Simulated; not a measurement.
# Dielectric response of SrTe (001) films

Aim: the electronic and static ε of rocksalt SrTe (001) from films of several thicknesses in a field.

Main program and level: unnamed code; plane-wave DFT, PBEsol, built-in PAW.

This is a report of a sequence of runs, with most program output left out.

## 1. Starting point

The cell holds 6 atoms: 3 Sr and 3 Te. Its edges and angles: a = 4.709 Å, b = 4.709 Å, c = 24.660 Å, α = 90.0°, β = 90.0°, γ = 90.0°. It derives from SrTe (rocksalt SrTe). Vacuum lies along c.

## 2. Relaxation, 6 atoms, units 3

The structure is relaxed first, because levels and dipoles at a surface follow the positions of the outer atoms.

Input file input.yaml:

```yaml
crystal:
  lattice:
    - [4.70933116, 0.0, 0.0]
    - [0.0, 4.70933116, 0.0]
    - [0.0, 0.0, 24.66]
  atoms:
    - { symbol: Sr, position: [0.5, 0.5, 0.3649635036] }
    - { symbol: Te, position: [0.0, 0.0, 0.3649635036] }
    - { symbol: Sr, position: [0.0, 0.0, 0.5] }
    - { symbol: Te, position: [0.5, 0.5, 0.5] }
    - { symbol: Sr, position: [0.5, 0.5, 0.6350364964] }
    - { symbol: Te, position: [0.0, 0.0, 0.6350364964] }
kpoints:
  mp_grid: { grid: [6, 6, 1] }
hamiltonian:
  xc: pbesol
scf:
  occupations: { method: fixed }
  convergence: { dr2_threshold: 1.0e-09 }
efield:
  axis: 3
  dipole_correction: true
  ramp_position: 0.97
  ramp_width: 0.06
relax:
  f_tol: 0.003
  max_steps: 100
output:
  eigenvalues: true
  write_potential: true
  write_density: true
  volumetric_format: npy
```

Started as:

```bash
> dft run input.yaml --threads 4 --pin off --max-ram 8192MiB --backend cpu --events-out ev --progress --plain --runs-dir out
```

Run time: 31 s. Hardware: 4 threads of Arm Neoverse V1, shared host; peak memory 0.98 GiB.

Step by step:

```
step  energy less that of the first step (eV)  largest force component (eV/Å)
   1                                   0.0000                          0.3738
   2                                  -0.0338                          0.2170
   3                                  -0.0472                          0.0161
   4                                  -0.0473                          0.0026
```

Forces are held to the 8 operations that the run works with; a distortion that breaks them can't arise in this run.

The atoms that moved most (Å):

```
atom     dx     dy      dz  length
 Sr1  0.000  0.000   0.116   0.116
 Sr5  0.000  0.000  -0.116   0.116
 Te2  0.000  0.000  -0.010   0.010
 Te6  0.000  0.000   0.010   0.010
```

Final coordinates:

```xyz
6
Lattice="4.7093 0.0000 0.0000 0.0000 4.7093 0.0000 0.0000 0.0000 24.6600" Properties=species:S:1:pos:R:3
Sr    2.3547    2.3547    9.1157
Te    0.0000    0.0000    8.9897
Sr    0.0000    0.0000   12.3300
Te    2.3547    2.3547   12.3300
Sr    2.3547    2.3547   15.5443
Te    0.0000    0.0000   15.6703
```

Numbers from this step:

* gap on the k-mesh: 1.812 eV
* dipole along the normal: 9.54e-6 e·Å
* ionisation energy, upper face: 4.511 eV
* electron affinity, upper face: 2.699 eV

Running mean over 3.33 Å of the planar mean; the ramp of the sawtooth is left out. Table of electron's electrostatic potential energy less the highest filled level by z:

```csv
z (Å),electron's electrostatic potential energy less the highest filled level (eV)
4,4.51
5,4.49
6,4.32
7,2.71
8,-0.988
9,-2.03
10,-2.15
11,-2.39
12,-2.12
13,-2.15
14,-2.44
15,-2.09
16,-1.93
17,0.201
18,3.57
19,4.43
20,4.50
21,4.51
```

The relaxation took 4 steps and lowered the energy by 0.047 eV; the largest force on the free atoms ends at 0.0026 eV/Å.

The gap is 1.81 eV, with the valence edge 4.51 eV and the conduction edge 2.70 eV under the upper vacuum level.

## 3. Atoms held, 6 atoms, units 3, field 0.1 V/Å

A sawtooth potential applies the field, turning back in the middle of the vacuum. With the dipole correction the typed value is the field outside the slab. The induced dipole is small, so the SCF threshold is tight.

Input file input.yaml:

```yaml
crystal:
  lattice:
    - [4.70933116, 0.0, 0.0]
    - [0.0, 4.70933116, 0.0]
    - [0.0, 0.0, 24.66]
  atoms:
    - { symbol: Sr, position: [0.5, 0.5, 0.3696541294] }
    - { symbol: Te, position: [0.0, 0.0, 0.3645474657] }
    - { symbol: Sr, position: [0.0, 0.0, 0.500000016] }
    - { symbol: Te, position: [0.5, 0.5, 0.4999999761] }
    - { symbol: Sr, position: [0.5, 0.5, 0.6303459096] }
    - { symbol: Te, position: [0.0, 0.0, 0.6354525032] }
kpoints:
  mp_grid: { grid: [6, 6, 1] }
hamiltonian:
  xc: pbesol
scf:
  occupations: { method: fixed }
  convergence: { dr2_threshold: 1.0e-10 }
efield:
  axis: 3
  dipole_correction: true
  ramp_position: 0.97
  ramp_width: 0.06
  amplitude: 0.1
output:
  write_potential: true
  write_density: true
  volumetric_format: npy
```

Run time: 10 s. Hardware: 4 threads; peak memory 0.95 GiB; 40 s of CPU time.

This step gave:

| Property | Result |
| --- | --- |
| gap on the k-mesh | 1.798 eV |
| dipole along the normal | 0.1083 e·Å |

The dipole is 0.108 e·Å, and the gap on the mesh 1.798 eV.

## 4. Atoms held, 6 atoms, units 3, field -0.1 V/Å

Edit input.yaml of step 3 so:

```diff
@@ -24,3 +24,3 @@
   ramp_width: 0.06
-  amplitude: 0.1
+  amplitude: -0.1
 output:
```

The job ended after 10 s (4 threads; peak memory 0.95 GiB; 39 s of CPU time).

The dipole is -0.108 e·Å, and the gap on the mesh 1.798 eV.

## 5. Response with the atoms held, 6 atoms, units 3

This step: plane-wave DFT, PBEsol, built-in PAW; response to a field along the normal, atoms held.

The two fields give this film's response with the atoms held: the electronic part.

This step gave:

* equivalent conductor thickness p/(ε₀AE): 8.833 Å
* distance between the outer atoms: 6.681 Å
* thickness: 9.99 Å

Local field over the applied field, running mean. From the potentials at -0.1 and 0.1 V/Å; running mean over 3.33 Å, taken twice. Local field over applied field against z:

z (Å), local field over applied field and a bar from the least value:
```
      4.5      0.968 ##############################
      5.0      0.935 ############################
      5.5      0.882 ##########################
      6.0      0.809 ########################
      6.5      0.717 ####################
      7.0      0.610 #################
      7.5      0.498 #############
      8.0      0.393 #########
      8.5      0.304 #####
      9.0      0.236 ###
      9.5      0.189 #
     10.0      0.163 
     10.5      0.154 
     11.0      0.154 
     11.5      0.157 
     12.0      0.158 
     12.5      0.158 
     13.0      0.157 
     13.5      0.155 
     14.0      0.153 
     14.5      0.159 
     15.0      0.179 #
     15.5      0.218 ##
     16.0      0.279 #####
     16.5      0.362 ########
     17.0      0.463 ###########
     17.5      0.574 ###############
     18.0      0.684 ###################
     18.5      0.782 #######################
     19.0      0.861 ##########################
     19.5      0.920 ############################
     20.0      0.959 #############################
     20.5      0.981 ##############################
```

Electrons, planar mean, per unit field. The induced electron density by z:

z (Å), induced electron density (e/Å³ per V/Å) and a bar from the least value:
```
        5    0.00008 #################
        6    0.00050 ###################
        7    0.00211 ###########################
        8    0.00264 ##############################
        9    0.00005 #################
       10   -0.00151 ########
       11    0.00058 ###################
       12    0.00067 ####################
       13   -0.00146 #########
       14    0.00036 ##################
       15    0.00103 ######################
       16   -0.00062 #############
       17   -0.00313 
       18   -0.00139 #########
       19   -0.00028 ###############
       20   -0.00004 ################
```

By hand: between -0.1 and 0.1 V/Å the dipole changes by 0.2165 e·Å, a slope of 1.083 e·Å²/V. A perfect conductor of thickness t has p = ε₀AEt, so t = 180.95 × 1.083 / 22.178 = 8.83 Å (e/ε₀ = 180.95 V·Å, A in Å²).

The induced dipole is that of a conductor 8.83 Å thick.

## 6. Field on, atoms free, 6 atoms, field 0.05 V/Å

This step: plane-wave DFT, PBEsol, built-in PAW.

Now the atoms may follow the field. A weak field makes forces of meV/Å to tens of meV/Å, so the force tolerance is set well below the usual one.

Edit input.yaml of step 4 so:

```diff
@@ -24,3 +24,6 @@
   ramp_width: 0.06
-  amplitude: -0.1
+  amplitude: 0.05
+relax:
+  f_tol: 0.0006
+  max_steps: 70
 output:
```

Wall time 22 s (4 threads); peak memory 0.93 GiB.

Step by step:

```
step  energy less that of the first step (eV)  largest force component (eV/Å)
   1                                   0.0000                          0.0220
   2                                  -0.0001                          0.0133
   3                                  -0.0002                          0.0007
   4                                  -0.0002                          0.0002
```

Forces are held to the 8 operations that the run works with; a distortion that breaks them can't arise in this run.

The relaxed structure:

```cif
data_structure
_symmetry_space_group_name_H-M 'P 1'
_symmetry_Int_Tables_number 1
_cell_length_a 4.7093
_cell_length_b 4.7093
_cell_length_c 24.6600
_cell_angle_alpha 90.000
_cell_angle_beta 90.000
_cell_angle_gamma 90.000
_cell_volume 546.90
loop_
_atom_site_label
_atom_site_type_symbol
_atom_site_fract_x
_atom_site_fract_y
_atom_site_fract_z
_atom_site_occupancy
Sr1 Sr 0.50000 0.50000 0.36986 1
Te2 Te 0.00000 0.00000 0.36440 1
Sr3 Sr 0.00000 0.00000 0.50002 1
Te4 Te 0.50000 0.50000 0.50003 1
Sr5 Sr 0.50000 0.50000 0.63048 1
Te6 Te 0.00000 0.00000 0.63520 1
```

Numbers from this step:

```yaml
gap_on_the_k_mesh: 1.810 eV
dipole_along_the_normal: 0.06110 e·Å
```

The relaxation took 4 steps and lowered the energy by 1.8e-4 eV; the largest force on the free atoms ends at 1.8e-4 eV/Å.

The dipole is 0.0611 e·Å, and the gap on the mesh 1.810 eV.

## 7. Relaxing in the field, 6 atoms, field -0.05 V/Å

The opposite sign, again from the field-free geometry; the difference of the two cancels what relaxes without a field.

Edit input.yaml of step 6 so:

```diff
@@ -24,3 +24,3 @@
   ramp_width: 0.06
-  amplitude: 0.05
+  amplitude: -0.05
 relax:
```

The job ended after 23 s (4 threads; peak memory 0.93 GiB; 87 s of CPU time).

Step by step:

```
step  energy less that of the first step (eV)  largest force component (eV/Å)
   1                                   0.0000                          0.0220
   2                                  -0.0001                          0.0133
   3                                  -0.0002                          0.0007
   4                                  -0.0002                          0.0002
```

The run keeps the 8 symmetry operations that it works with, so distortions that break them were not tested.

The relaxed structure:

```cif
data_structure
_symmetry_space_group_name_H-M 'P 1'
_symmetry_Int_Tables_number 1
_cell_length_a 4.7093
_cell_length_b 4.7093
_cell_length_c 24.6600
_cell_angle_alpha 90.000
_cell_angle_beta 90.000
_cell_angle_gamma 90.000
_cell_volume 546.90
loop_
_atom_site_label
_atom_site_type_symbol
_atom_site_fract_x
_atom_site_fract_y
_atom_site_fract_z
_atom_site_occupancy
Sr1 Sr 0.50000 0.50000 0.36952 1
Te2 Te 0.00000 0.00000 0.36480 1
Sr3 Sr 0.00000 0.00000 0.49998 1
Te4 Te 0.50000 0.50000 0.49997 1
Sr5 Sr 0.50000 0.50000 0.63014 1
Te6 Te 0.00000 0.00000 0.63560 1
```

The relaxation took 4 steps and lowered the energy by 1.8e-4 eV; the largest force on the free atoms ends at 1.8e-4 eV/Å.

The dipole is -0.0611 e·Å, and the gap on the mesh 1.810 eV.

## 8. Response with the atoms relaxed, 6 atoms, units 3

This step: plane-wave DFT, PBEsol, built-in PAW; response to a field along the normal, atoms relaxed.

The two relaxed runs give the static response.

Numbers from this step:

* equivalent conductor thickness p/(ε₀AE): 9.970 Å
* distance between the outer atoms: 6.678 Å

Local field over the applied field, running mean. From the potentials at -0.05 and 0.05 V/Å; running mean over 3.33 Å, taken twice. Table of local field over applied field by z:

```
z (Å)  local field over applied field
  4.5                           0.961
  5.0                           0.918
  5.5                           0.913
  6.0                           0.827
  6.5                           0.672
  7.0                           0.543
  7.5                           0.410
  8.0                           0.301
  8.5                           0.182
  9.0                        -0.00592
  9.5                          0.0166
 10.0                          0.0507
 10.5                          0.0581
 11.0                          0.0802
 11.5                          0.0834
 12.0                           0.167
 12.5                           0.203
 13.0                          0.0945
 13.5                          0.0841
 14.0                          0.0653
 14.5                          0.0491
 15.0                          0.0397
 15.5                         -0.0232
 16.0                           0.114
 16.5                           0.274
 17.0                           0.370
 17.5                           0.500
 18.0                           0.631
 18.5                           0.775
 19.0                           0.902
 19.5                           0.913
 20.0                           0.947
 20.5                           0.978
```

The induced dipole is that of a conductor 9.97 Å thick.

## 9. Relaxing the slab, 10 atoms, units 5

This step: plane-wave DFT, PBEsol, built-in PAW.

System of this step: SrTe (001), 5 units. The cell holds 10 atoms: 5 Sr and 5 Te. Cell: a = 4.709 Å, b = 4.709 Å, c = 31.320 Å, α = 90.0°, β = 90.0°, γ = 90.0°. It derives from SrTe (rocksalt SrTe). Vacuum lies along c.

The next thickness, treated alike, so that differences show the interior and the faces cancel.

Input file input.yaml:

```yaml
crystal:
  lattice:
    - [4.70933116, 0.0, 0.0]
    - [0.0, 4.70933116, 0.0]
    - [0.0, 0.0, 31.32]
  atoms:
    - { symbol: Sr, position: [0.5, 0.5, 0.2873563218] }
    - { symbol: Te, position: [0.0, 0.0, 0.2873563218] }
    - { symbol: Sr, position: [0.0, 0.0, 0.3936781609] }
    - { symbol: Te, position: [0.5, 0.5, 0.3936781609] }
    - { symbol: Sr, position: [0.5, 0.5, 0.5] }
    - { symbol: Te, position: [0.0, 0.0, 0.5] }
    - { symbol: Sr, position: [0.0, 0.0, 0.6063218391] }
    - { symbol: Te, position: [0.5, 0.5, 0.6063218391] }
    - { symbol: Sr, position: [0.5, 0.5, 0.7126436782] }
    - { symbol: Te, position: [0.0, 0.0, 0.7126436782] }
kpoints:
  mp_grid: { grid: [6, 6, 1] }
hamiltonian:
  xc: pbesol
scf:
  occupations: { method: fixed }
  convergence: { dr2_threshold: 1.0e-09 }
efield:
  axis: 3
  dipole_correction: true
  ramp_position: 0.97
  ramp_width: 0.06
relax:
  f_tol: 0.003
  max_steps: 100
output:
  eigenvalues: true
  write_potential: true
  write_density: true
  volumetric_format: npy
  elf: true
```

Wall time 91 s (4 threads); peak memory 1.5 GiB.

The steps of the relaxation:

```
step  energy less that of the first step (eV)  largest force component (eV/Å)
   1                                   0.0000                          0.3743
   2                                  -0.0449                          0.1527
   3                                  -0.0558                          0.0108
   4                                  -0.0559                          0.0075
   5                                  -0.0559                          0.0005
```

Forces are held to the 8 operations that the run works with; a distortion that breaks them can't arise in this run.

The atoms that moved most (Å):

```csv
atom,dx,dy,dz,length
Sr1,0.000,0.000,0.161,0.161
Sr9,0.000,0.000,-0.161,0.161
Te8,0.000,0.000,-0.052,0.052
Te4,0.000,0.000,0.052,0.052
Te10,0.000,0.000,-0.014,0.014
Te2,0.000,0.000,0.014,0.014
Sr3,0.000,0.000,0.008,0.008
Sr7,0.000,0.000,-0.008,0.008
```

The relaxation took 5 steps and lowered the energy by 0.056 eV; the largest force on the free atoms ends at 4.9e-4 eV/Å.

The gap is 1.72 eV, with the valence edge 4.53 eV and the conduction edge 2.81 eV under the upper vacuum level.

## 10. Single point, 10 atoms, units 5, field 0.1 V/Å

Input file input.yaml:

```yaml
crystal:
  lattice:
    - [4.70933116, 0.0, 0.0]
    - [0.0, 4.70933116, 0.0]
    - [0.0, 0.0, 31.32]
  atoms:
    - { symbol: Sr, position: [0.5, 0.5, 0.292494358] }
    - { symbol: Te, position: [0.0, 0.0, 0.287815242] }
    - { symbol: Sr, position: [0.0, 0.0, 0.3939349205] }
    - { symbol: Te, position: [0.5, 0.5, 0.3953325254] }
    - { symbol: Sr, position: [0.5, 0.5, 0.5000000084] }
    - { symbol: Te, position: [0.0, 0.0, 0.4999999911] }
    - { symbol: Sr, position: [0.0, 0.0, 0.6060650897] }
    - { symbol: Te, position: [0.5, 0.5, 0.6046674617] }
    - { symbol: Sr, position: [0.5, 0.5, 0.7075056493] }
    - { symbol: Te, position: [0.0, 0.0, 0.7121847539] }
kpoints:
  mp_grid: { grid: [6, 6, 1] }
hamiltonian:
  xc: pbesol
scf:
  occupations: { method: fixed }
  convergence: { dr2_threshold: 1.0e-10 }
efield:
  axis: 3
  dipole_correction: true
  ramp_position: 0.97
  ramp_width: 0.06
  amplitude: 0.1
output:
  write_potential: true
  write_density: true
  volumetric_format: npy
```

It took 26 s on 4 threads; peak memory 1.5 GiB; 100 s of CPU time.

The dipole is 0.176 e·Å, and the gap on the mesh 1.659 eV.

## 11. Single point, 10 atoms, units 5, field -0.1 V/Å

Edit input.yaml of step 10 so:

```diff
@@ -28,3 +28,3 @@
   ramp_width: 0.06
-  amplitude: 0.1
+  amplitude: -0.1
 output:
```

Run time: 26 s. Hardware: 4 threads; peak memory 1.5 GiB; 100 s of CPU time.

The dipole is -0.176 e·Å, and the gap on the mesh 1.659 eV.

## 12. Response with the atoms held, 10 atoms, units 5

This step: plane-wave DFT, PBEsol, built-in PAW; response to a field along the normal, atoms held.

Local field over the applied field, running mean. From the potentials at -0.1 and 0.1 V/Å; running mean over 3.33 Å, taken twice. Table of local field over applied field by z:

z (Å), local field over applied field and a bar from the least value:
```
        5      0.938 #############################
        6      0.815 ########################
        7      0.619 #################
        8      0.401 #########
        9      0.240 ###
       10      0.164 
       11      0.153 
       12      0.158 
       13      0.162 
       14      0.163 
       15      0.161 
       16      0.161 
       17      0.162 
       18      0.163 
       19      0.160 
       20      0.155 
       21      0.156 
       22      0.207 ##
       23      0.340 #######
       24      0.547 ##############
       25      0.759 ######################
       26      0.908 ############################
       27      0.976 ##############################
```

The induced dipole is that of a conductor 14.35 Å thick.

## 13. Field on, atoms free, 10 atoms, units 5, field 0.05 V/Å

This step: plane-wave DFT, PBEsol, built-in PAW.

The same pair of relaxations in the field for this thickness.

Edit input.yaml of step 11 so:

```diff
@@ -28,3 +28,6 @@
   ramp_width: 0.06
-  amplitude: -0.1
+  amplitude: 0.05
+relax:
+  f_tol: 0.0006
+  max_steps: 70
 output:
```

Wall time 46 s (4 threads); peak memory 1.4 GiB; 3 min of CPU time.

Hardly anything moved in the relaxation; the energy changed by under 0.2 meV an atom.

The relaxation took 3 steps and lowered the energy by 2.4e-4 eV; the largest force on the free atoms ends at 4.7e-4 eV/Å.

The dipole is 0.0974 e·Å, and the gap on the mesh 1.712 eV.

## 14. Field on, atoms free, 10 atoms, units 5, field -0.05 V/Å

Edit input.yaml of step 13 so:

```diff
@@ -28,3 +28,3 @@
   ramp_width: 0.06
-  amplitude: 0.05
+  amplitude: -0.05
 relax:
```

It took 46 s on 4 threads; peak memory 1.4 GiB; 3 min of CPU time.

Hardly anything moved in the relaxation; the energy changed by under 0.2 meV an atom.

The relaxation took 3 steps and lowered the energy by 2.4e-4 eV; the largest force on the free atoms ends at 4.7e-4 eV/Å.

The dipole is -0.0974 e·Å, and the gap on the mesh 1.712 eV.

## 15. Response with the atoms relaxed, 10 atoms, units 5

This step: plane-wave DFT, PBEsol, built-in PAW; response to a field along the normal, atoms relaxed.

Local field over the applied field, running mean. From the potentials at -0.05 and 0.05 V/Å; running mean over 3.33 Å, taken twice. The local field over applied field by z:

```csv
z (Å),local field over applied field
5,0.921
6,0.833
7,0.563
8,0.321
9,0.0410
10,0.0510
11,0.0650
12,0.118
13,0.116
14,0.0983
15,0.0805
16,0.0485
17,0.0915
18,0.106
19,0.162
20,0.0694
21,0.0477
22,0.0151
23,0.261
24,0.479
25,0.739
26,0.911
27,0.972
```

The induced dipole is that of a conductor 15.89 Å thick.

(Continued in part 2 of 2.)

[Logs are printed without paths, hosts, clocks, repeated set-up lines and the standing remarks that a program may print on its own settings, such as how far it seeks lower states.]

[Hosts, paths, dates, database ids (printed as entryN), source tags and the programs' standing remarks are cut or masked in the printed files.]

[Maps of the electrostatic potential energy from the program leave out the sawtooth potential of an applied field or a dipole correction, so their vacuum need not be flat; planar profiles and work functions include it.]
